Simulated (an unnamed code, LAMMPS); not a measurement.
# Liquid 80SiO2-20Li2O (mol %) at 1800 K (75 atoms): cost and accuracy of settings, part 2 of 3

Aim: see how far forces, energy, pressure and gap of liquid 80SiO2-20Li2O (mol %) at 1800 K (75 atoms) move when the settings change, and what each change costs. A setting counts as converged where the r.m.s. difference of forces stays under 1 % of the r.m.s. force.

unnamed code; Kohn-Sham DFT, PBE, PAW (set soft_2), plane waves.

The cell: 20 Si, 10 Li and 45 O. The network of bonds at the start is that of the classical potential that made the cell. Only the Γ point is sampled in the main run, in a cell whose shortest periodic width is 10 Å.

So far. Step 4 (Cutoff 300 eV): Forces differ from the reference by 36 meV/Å r.m.s., 1.2 % of their size, over a tolerance of 1 %; the energy by +267 meV/atom and the gap by -0.034 eV. The setting is coarser than the default on purpose.

## 5. Own harder PAW set (930 eV)

The potentials are swapped, which tests an error that a higher cutoff doesn't remove. Both sets freeze the same number of core electrons. Besides, the cutoff goes from 420 to 930 eV.

This step: Kohn-Sham DFT, PBE, PAW (dft set), plane waves (unnamed code).

The input, input.yaml:

```yaml
crystal:
  lattice:
    - [9.9741, 0.0, 0.0]
    - [0.0, 9.9741, 0.0]
    - [0.0, 0.0, 9.9741]
  atoms:
    [... the 75 atom lines of step 3 ...]
kpoints:
  mp_grid: { grid: [1, 1, 1] }
hamiltonian:
  xc: pbe
  pseudopotentials: { kind: paw, source: dft }
scf:
  occupations: { method: fermi_dirac, width: 0.05 }
output:
  forces: true
  stress: true
  populations: true
  dos:
    method: { smearing: { sigma: 0.15 } }
    de: 0.1
    projected: { site_lists: { Li: [Li], O: [O], Si: [Si] } }
  eigenvalues: true
```

Launch:

```
$ dft run input.yaml --threads 4 --pin off --max-ram 8192MiB --backend cpu --events-out ev --progress --plain --runs-dir out
```

The log of the run:

```text
[...]
Crystal: 75 atoms, lattice volume = 992.250 Å³
Basis set: ecut = 930 eV, 63989 PW (Γ), exchange–correlation on 240×240×240 points (8 copies of the dense FFT grid, shifted against one another)
Bands: 265, of which v1, the nominal top of the filled ones, is band 190 counted from 1 (189 counted from 0)
Symmetry: 1 space group operations
[...]
k-points: 1
[...]
SCF iter   1: F=—  HF=-40401.633020 eV  |F-HF|=—  |Δ(HF+E_count)|=         —  Δρ=1.26e-1  dr2=1.56e2  ethr=3.10e-3  ⟨swp⟩=9.0  Hψ=1377  notcnv=0  defer=61
[...]
SCF iter  12: F=—  HF=-40354.307629 eV  |F-HF|=—  |Δ(HF+E_count)|=   3.84e-9  Δρ=4.48e-6  dr2=1.87e-7  ethr=8.01e-10  ⟨swp⟩=2.0  Hψ=370  notcnv=0  defer=67
SCF iter  13: F=-40354.307629 eV  HF=-40354.307629 eV  |F-HF|=4.35e-8  |Δ(HF+E_count)|=   2.43e-7  Δρ=3.21e-6  dr2=8.17e-8  ethr=2.63e-11  ⟨swp⟩=18.0  Hψ=2039  notcnv=0
SCF 1 converged in 13 iterations: F = -40354.307629 eV  dr2 = 8.17e-8
[...]
SCF converged after 13 iterations
Free energy (F): -40354.307629 eV
[...]
Internal energy: -40354.307629 eV  (E = F + TS)
E sigma→0 (E₀):  -40354.307629 eV
Fermi energy:    4.709812 eV
[...]
Σ components = -40354.307629   (vs F -40354.307629, Δ=0.00e0)
--- Forces (eV/Å), atoms counted from 1 ---
  atom   1  Si     0.34401662     1.12247917    -0.11489707
  atom   2  Si    -0.82323400     7.51872074     1.01003108
  atom   3  Si    -2.52917481    -3.71899827     1.29002707
  atom   4  Si     7.53655378     0.19498793     1.58912741
[...]
atom  75  O     -0.39313003    -0.13717920    -0.26135366
  max |Σ_I F_I| component: 4.89e-5 eV/Å
--- Stress (GPa, compression-positive) ---
        4.107431       3.224206       2.177318
        3.224206       8.252486       2.303976
        2.177318       2.303976       7.025855
  P = ⅓ Tr σ = 6.4619 GPa (64.619 kbar)
--- Band table (eV) ---
[...]
--- Löwdin populations: 75 sites ---
  site symbol       q [e]
     0     Si      2.1819
     1     Si      2.1894
     2     Si      2.2357
[...]
74      O      6.8128
  spilling = 0.012559 (of n_electrons = 380.000000)
```

It took 32 s on 4 threads of Intel Xeon 6975P-C (Granite Rapids), shared host; peak memory 3.4 GiB.

Keys that differ from the reference: hamiltonian.pseudopotentials.kind = "paw" and hamiltonian.pseudopotentials.source = "dft".

Forces differ from the reference by 14 meV/Å r.m.s., 0.50 % of their size; the pressure by -0.081 GPa. It took 32 s and 13 cycles; the reference's time can't be set against it, since the two runs asked for unlike analyses.

## 6. K-mesh 2×2×2

Large cells are often run on few k-points; this run checks whether the reference had enough.

This step: Kohn-Sham DFT, PBE, PAW (set soft_2), plane waves (unnamed code).

input.yaml, the sections that differ from step 5:

```yaml
kpoints:
  mp_grid: { grid: [2, 2, 2] }
hamiltonian:
  xc: pbe
output:
  forces: true
  stress: true
  populations: true
  dos:
    method: { smearing: { sigma: 0.1 } }
    de: 0.1
    projected: { site_lists: { Li: [Li], O: [O], Si: [Si] } }
  eigenvalues: true
# crystal, scf: as in step 5
```

The log of the run:

```text
[...]
Crystal: 75 atoms, lattice volume = 992.250 Å³
Basis set: ecut = 420 eV, 19381 PW (Γ), exchange–correlation on 144×144×144 points (8 copies of the dense FFT grid, shifted against one another)
Bands: 265, of which v1, the nominal top of the filled ones, is band 190 counted from 1 (189 counted from 0)
Symmetry: 1 space group operations
[...]
k-points: 8
[...]
SCF iter   1: F=—  HF=-40355.967826 eV  |F-HF|=—  |Δ(HF+E_count)|=         —  Δρ=2.65e-3  dr2=8.83e-2  ethr=1.77e-3  ⟨swp⟩=6.0  Hψ=10127  notcnv=0  defer=325
[...]
SCF iter   8: F=—  HF=-40355.961747 eV  |F-HF|=—  |Δ(HF+E_count)|=   9.44e-7  Δρ=6.67e-6  dr2=4.21e-7  ethr=6.03e-10  ⟨swp⟩=2.0  Hψ=2721  notcnv=0  defer=547
SCF iter   9: F=-40355.961747 eV  HF=-40355.961747 eV  |F-HF|=1.43e-8  |Δ(HF+E_count)|=   1.45e-7  Δρ=2.28e-6  dr2=5.18e-8  ethr=2.63e-11  ⟨swp⟩=15.2  Hψ=12332  notcnv=0
SCF 1 converged in 9 iterations: F = -40355.961747 eV  dr2 = 5.18e-8
[...]
SCF converged after 9 iterations
Free energy (F): -40355.961747 eV
[...]
Internal energy: -40355.961747 eV  (E = F + TS)
E sigma→0 (E₀):  -40355.961747 eV
Fermi energy:    4.784710 eV
[...]
Σ components = -40355.961747   (vs F -40355.961747, Δ=0.00e0)
--- Forces (eV/Å), atoms counted from 1 ---
  atom   1  Si     0.35353506     1.09522336    -0.10441942
  atom   2  Si    -0.82323799     7.54875644     1.02522357
  atom   3  Si    -2.53999722    -3.72626663     1.28804371
  atom   4  Si     7.57348408     0.19822331     1.59111573
[...]
atom  75  O     -0.40337290    -0.12454496    -0.25858825
  max |Σ_I F_I| component: 4.09e-5 eV/Å
--- Stress (GPa, compression-positive) ---
        4.196818       3.225544       2.181052
        3.225543       8.344850       2.291952
        2.181049       2.291947       7.121823
  P = ⅓ Tr σ = 6.5545 GPa (65.545 kbar)
--- Band table (eV; the first three rows and the last of 8) ---
[...]
--- Löwdin populations: 75 sites ---
  site symbol       q [e]
     0     Si      2.2376
     1     Si      2.2436
     2     Si      2.2879
[...]
74      O      6.7850
  spilling = 0.013171 (of n_electrons = 380.000000)
```

The job ended after 59 s (4 threads; peak memory 5.4 GiB).

Forces differ from the reference by 6.0 meV/Å r.m.s., 0.21 % of their size, well within a tolerance of 1 %; the energy by -1.2 meV/atom. It took 59 s and 9 cycles; the reference's time can't be set against it, since the two runs asked for unlike analyses.

## 7. Dispersion D3(BJ)+ATM

Semilocal functionals miss long-range dispersion, so a term for it is added. Such a term doesn't depend on the density, so the levels stay.

This step: Kohn-Sham DFT, PBE+D3(BJ) with three-body term, PAW (set soft_2), plane waves (unnamed code).

input.yaml, as its differences from that of step 6:

```diff
@@ -8,5 +8,6 @@
 kpoints:
-  mp_grid: { grid: [2, 2, 2] }
+  mp_grid: { grid: [1, 1, 1] }
 hamiltonian:
   xc: pbe
+  dispersion: d3bjatm
 scf:
```

The log of the run:

```text
[...]
Crystal: 75 atoms, lattice volume = 992.250 Å³
Basis set: ecut = 420 eV, 19381 PW (Γ), exchange–correlation on 144×144×144 points (8 copies of the dense FFT grid, shifted against one another)
Bands: 265, of which v1, the nominal top of the filled ones, is band 190 counted from 1 (189 counted from 0)
Symmetry: 1 space group operations
[...]
k-points: 1
[...]
SCF iter   1: F=—  HF=-40365.792486 eV  |F-HF|=—  |Δ(HF+E_count)|=         —  Δρ=2.67e-3  dr2=8.89e-2  ethr=1.77e-3  ⟨swp⟩=6.0  Hψ=1263  notcnv=0  defer=42
[...]
SCF iter   8: F=—  HF=-40365.786265 eV  |F-HF|=—  |Δ(HF+E_count)|=   8.34e-7  Δρ=6.39e-6  dr2=3.89e-7  ethr=6.04e-10  ⟨swp⟩=2.0  Hψ=340  notcnv=0  defer=66
SCF iter   9: F=-40365.786265 eV  HF=-40365.786265 eV  |F-HF|=1.26e-8  |Δ(HF+E_count)|=   1.47e-7  Δρ=2.23e-6  dr2=5.01e-8  ethr=2.63e-11  ⟨swp⟩=15.0  Hψ=1594  notcnv=0
SCF 1 converged in 9 iterations: F = -40365.786265 eV  dr2 = 5.01e-8
[...]
SCF converged after 9 iterations
Free energy (F): -40365.786265 eV
[...]
Internal energy: -40365.786265 eV  (E = F + TS)
E sigma→0 (E₀):  -40365.786265 eV
Fermi energy:    4.737046 eV
[...]
Σ components = -40365.786265   (vs F -40365.786265, Δ=0.00e0)
--- Forces (eV/Å), atoms counted from 1 ---
  atom   1  Si     0.35454856     1.12620755    -0.09154963
  atom   2  Si    -0.82256405     7.53772456     1.02231665
  atom   3  Si    -2.53061183    -3.73663744     1.29169883
  atom   4  Si     7.57369860     0.19264268     1.60518059
[...]
atom  75  O     -0.39489279    -0.13184954    -0.26519465
  max |Σ_I F_I| component: 3.37e-5 eV/Å
--- Stress (GPa, compression-positive) ---
        2.562723       3.215390       2.170168
        3.215389       6.696055       2.286802
        2.170166       2.286797       5.472079
  P = ⅓ Tr σ = 4.9103 GPa (49.103 kbar)
--- Band table (eV) ---
[...]
--- Löwdin populations: 75 sites ---
  site symbol       q [e]
     0     Si      2.2377
     1     Si      2.2437
     2     Si      2.2886
[...]
74      O      6.7853
  spilling = 0.013177 (of n_electrons = 380.000000)
```

Wall time 8.8 s (4 threads); peak memory 1.2 GiB; 29 s of CPU time.

Forces differ from the reference by 7.0 meV/Å r.m.s., 0.25 % of their size; the pressure by -1.6 GPa.

## 8. Functional r2SCAN (500 eV)

The meta-GGA r2SCAN uses the kinetic energy density as well as the density and its gradient. Besides, the cutoff goes from 420 to 500 eV.

This step: Kohn-Sham DFT, r2SCAN, PAW (set soft_2), plane waves (unnamed code).

input.yaml, the sections that differ from step 7:

```yaml
hamiltonian:
  xc: r2scan
output:
  forces: true
  stress: true
  populations: intrinsic
  dos:
    method: { smearing: { sigma: 0.15 } }
    de: 0.1
    projected: { site_lists: { Li: [Li], O: [O], Si: [Si] } }
  eigenvalues: true
# crystal, kpoints, scf: as in step 7
```

The log of the run:

```text
[...]
Crystal: 75 atoms, lattice volume = 992.250 Å³
Basis set: ecut = 500 eV, 25269 PW (Γ), exchange–correlation on 300×300×300 points (64 copies of the dense FFT grid, shifted against one another)
Bands: 265, of which v1, the nominal top of the filled ones, is band 190 counted from 1 (189 counted from 0)
Symmetry: 1 space group operations
[...]
k-points: 1
[...]
SCF iter   1: F=—  HF=-40484.875001 eV  |F-HF|=—  |Δ(HF+E_count)|=         —  Δρ=7.69e-3  dr2=6.40e-1  dr2_τ=5.89e0  ethr=1.77e-3  ⟨swp⟩=6.0  Hψ=1263  notcnv=0  defer=42
[...]
SCF iter   9: F=—  HF=-40486.761812 eV  |F-HF|=—  |Δ(HF+E_count)|=   1.05e-7  Δρ=3.47e-6  dr2=1.32e-7  dr2_τ=9.87e-9  ethr=3.16e-10  ⟨swp⟩=2.0  Hψ=369  notcnv=0  defer=67
SCF iter  10: F=-40486.761812 eV  HF=-40486.761812 eV  |F-HF|=1.31e-8  |Δ(HF+E_count)|=   4.40e-8  Δρ=1.26e-6  dr2=1.77e-8  dr2_τ=1.66e-9  ethr=2.63e-11  ⟨swp⟩=17.0  Hψ=1631  notcnv=0
SCF 1 converged in 10 iterations: F = -40486.761812 eV  dr2 = 1.77e-8
[...]
SCF converged after 10 iterations
Free energy (F): -40486.761812 eV
[...]
Internal energy: -40486.761812 eV  (E = F + TS)
E sigma→0 (E₀):  -40486.761812 eV
Fermi energy:    4.641204 eV
[...]
Σ components = -40486.761812   (vs F -40486.761812, Δ=0.00e0)
--- Forces (eV/Å), atoms counted from 1 ---
  atom   1  Si     0.39655937     1.19840146    -0.17425821
  atom   2  Si    -0.76097996     7.52459168     1.05542292
  atom   3  Si    -2.63394377    -3.73439808     1.46554941
  atom   4  Si     7.46749406     0.13258791     1.60608148
[...]
atom  75  O     -0.29583181    -0.45341353    -0.35559396
  max |Σ_I F_I| component: 1.71e-4 eV/Å
--- Stress (GPa, compression-positive) ---
       -0.220407       3.278760       2.252753
        3.278761       4.064704       2.374861
        2.252755       2.374858       2.746826
  P = ⅓ Tr σ = 2.1970 GPa (21.970 kbar)
--- Band table (eV) ---
[...]
--- intrinsic populations: 75 sites ---
  site symbol       q [e]
     0     Si      2.1876
     1     Si      2.1914
     2     Si      2.2339
[...]
74      O      6.9154
  spilling = 0.000000 (of n_electrons = 380.000000)
```

Elapsed: 22 s, on 4 threads; peak memory 2.5 GiB; 78 s of CPU time.

Forces differ from the reference by 158 meV/Å r.m.s., 5.5 % of their size; the pressure by -4.3 GPa and the gap by +0.54 eV. It took 22 s and 10 cycles; the reference's time can't be set against it, since the two runs asked for unlike analyses.

## 9. Cutoff 500 eV

A higher cutoff tests whether the basis of the reference is converged. It goes from 420 to 500 eV.

This step: Kohn-Sham DFT, PBE, PAW (set soft_2), plane waves (unnamed code).

input.yaml, the sections that differ from step 8:

```yaml
hamiltonian:
  xc: pbe
output:
  forces: true
  stress: true
  populations: true
  dos:
    method: { smearing: { sigma: 0.1 } }
    de: 0.1
    projected: { site_lists: { Li: [Li], O: [O], Si: [Si] } }
  eigenvalues: true
basis:
  ecutwfc: "500 eV"
# crystal, kpoints, scf: as in step 8
```

The log of the run:

```text
[...]
Crystal: 75 atoms, lattice volume = 992.250 Å³
Basis set: ecut = 500 eV, 25269 PW (Γ), exchange–correlation on 150×150×150 points (8 copies of the dense FFT grid, shifted against one another)
Bands: 265, of which v1, the nominal top of the filled ones, is band 190 counted from 1 (189 counted from 0)
Symmetry: 1 space group operations
[...]
k-points: 1
[...]
SCF iter   1: F=—  HF=-40356.108860 eV  |F-HF|=—  |Δ(HF+E_count)|=         —  Δρ=2.79e-3  dr2=8.94e-2  ethr=1.77e-3  ⟨swp⟩=6.0  Hψ=1263  notcnv=0  defer=43
[...]
SCF iter   8: F=—  HF=-40356.098669 eV  |F-HF|=—  |Δ(HF+E_count)|=   7.77e-7  Δρ=6.34e-6  dr2=3.85e-7  ethr=6.43e-10  ⟨swp⟩=2.0  Hψ=342  notcnv=0  defer=66
SCF iter   9: F=-40356.098669 eV  HF=-40356.098669 eV  |F-HF|=1.42e-8  |Δ(HF+E_count)|=   1.54e-7  Δρ=2.29e-6  dr2=5.28e-8  ethr=2.63e-11  ⟨swp⟩=16.0  Hψ=1696  notcnv=0
SCF 1 converged in 9 iterations: F = -40356.098669 eV  dr2 = 5.28e-8
[...]
SCF converged after 9 iterations
Free energy (F): -40356.098669 eV
[...]
Internal energy: -40356.098669 eV  (E = F + TS)
E sigma→0 (E₀):  -40356.098669 eV
Fermi energy:    4.737618 eV
[...]
Σ components = -40356.098669   (vs F -40356.098669, Δ=0.00e0)
--- Forces (eV/Å), atoms counted from 1 ---
  atom   1  Si     0.34382814     1.11238875    -0.10636510
  atom   2  Si    -0.82584594     7.55132575     1.02070687
  atom   3  Si    -2.53877825    -3.72763396     1.28503503
  atom   4  Si     7.57130595     0.19751556     1.59495806
[...]
atom  75  O     -0.39775890    -0.13501223    -0.26006769
  max |Σ_I F_I| component: 7.54e-5 eV/Å
--- Stress (GPa, compression-positive) ---
        4.209831       3.230824       2.183612
        3.230824       8.345052       2.295718
        2.183609       2.295713       7.117139
  P = ⅓ Tr σ = 6.5573 GPa (65.573 kbar)
--- Band table (eV) ---
[...]
--- Löwdin populations: 75 sites ---
  site symbol       q [e]
     0     Si      2.2386
     1     Si      2.2446
     2     Si      2.2895
[...]
74      O      6.7844
  spilling = 0.013238 (of n_electrons = 380.000000)
```

Wall time 9.5 s (4 threads); peak memory 1.4 GiB; 32 s of CPU time.

Forces differ from the reference by 0.81 meV/Å r.m.s., 0.028 % of their size, well within a tolerance of 1 %; the energy by -3.0 meV/atom.

## 10. Support functions high

With localised support functions most steps grow linearly with size, though the diagonalisation grows faster unless the density matrix is cut; this run measures error and cost at this size.

This step: Kohn-Sham DFT, PBE, PAW (set soft_2), localised support functions (high) (unnamed code).

input.yaml, the sections that differ from step 9:

```yaml
scf:
  occupations: { method: fermi_dirac, width: 0.05 }
  eigensolver: { kind: { support_functions: { accuracy: high } } }
  max_iter: 150
output:
  forces: true
  stress: true
  populations: true
  dos:
    method: { smearing: { sigma: 0.08 } }
    de: 0.1
    projected: { site_lists: { Li: [Li], O: [O], Si: [Si] } }
  eigenvalues: true
# crystal, kpoints, hamiltonian: as in step 9
# basis: removed
```

The log of the run:

```text
Warning: scf.eigensolver.kind.support_functions: disabling space-group detection — the functions' gradient is summed over unrotated k-points, so no spatial operation reduces the k-mesh or symmetrises the density; time reversal is kept, so that k and −k are solved as one point where they differ and the mesh holds both, and exact exchange and, on two spinor components, a DFT+U term hold to it where the run has them: [...]
Warning: basis.ecutwfc = 631 eV, auto-derived: no grid that the accuracy of the support functions lays serves the files at the lower one that their records recommend; a deck with other species or settings can derive another value
settings of this run that can trade accuracy for cost: scf.eigensolver.kind.support_functions [...]
Engine: dft, x86_64-unknown-linux-gnu
Pseudopotentials: kind: paw
Pseudopotential: Si, paw, valence charge 4, recommended cutoff 420 eV (normal), Si.paw
Pseudopotential: Li, paw, valence charge 3, recommended cutoff 420 eV (normal), Li.paw
Pseudopotential: O, paw, valence charge 6, recommended cutoff 420 eV (normal), O.paw
[... 5 lines on functional and potentials left out ...]
Error: memory limit exceeded: the `scf loop` phase needs 10.98 GiB against the run's memory maximum of 8.00 GiB; largest carriers: support functions 7.96 GiB, kept support functions 1.32 GiB, density mixer 0.52 GiB, unmodelled-tail allowance 0.36 GiB, ion tables 0.32 GiB; [...]
with nothing else changed it takes a maximum of at least 10.99 GiB, with nothing to spare, and 12.09 GiB leaves up to a tenth: --max-ram 12.09GiB where that set the maximum, else more of the term that did, and with no share typed, where 12.09 GiB is over 0.88 of the host's memory or its container's limit, [...]
```

The job ended after 5.7 s (4 threads; peak memory 0.53 GiB).

The run ended with an error.

The program's message: “Error: memory limit exceeded: the `scf loop` phase needs 10.98 GiB against the run's memory maximum of 8.00 GiB; largest carriers: support functions 7.96 GiB, kept support functions 1.32 GiB, density …”

The refusal is over memory: the job needs 10.98 GiB where 8.00 GiB were allowed.

(Continued in part 3 of 3.)

[Logs are printed without paths, hosts, clocks, repeated set-up lines and the standing remarks that a program may print on its own settings, such as how far it seeks lower states.]

[Hosts, paths, dates, database ids (printed as entryN), source tags and the programs' standing remarks are cut or masked in the printed files.]
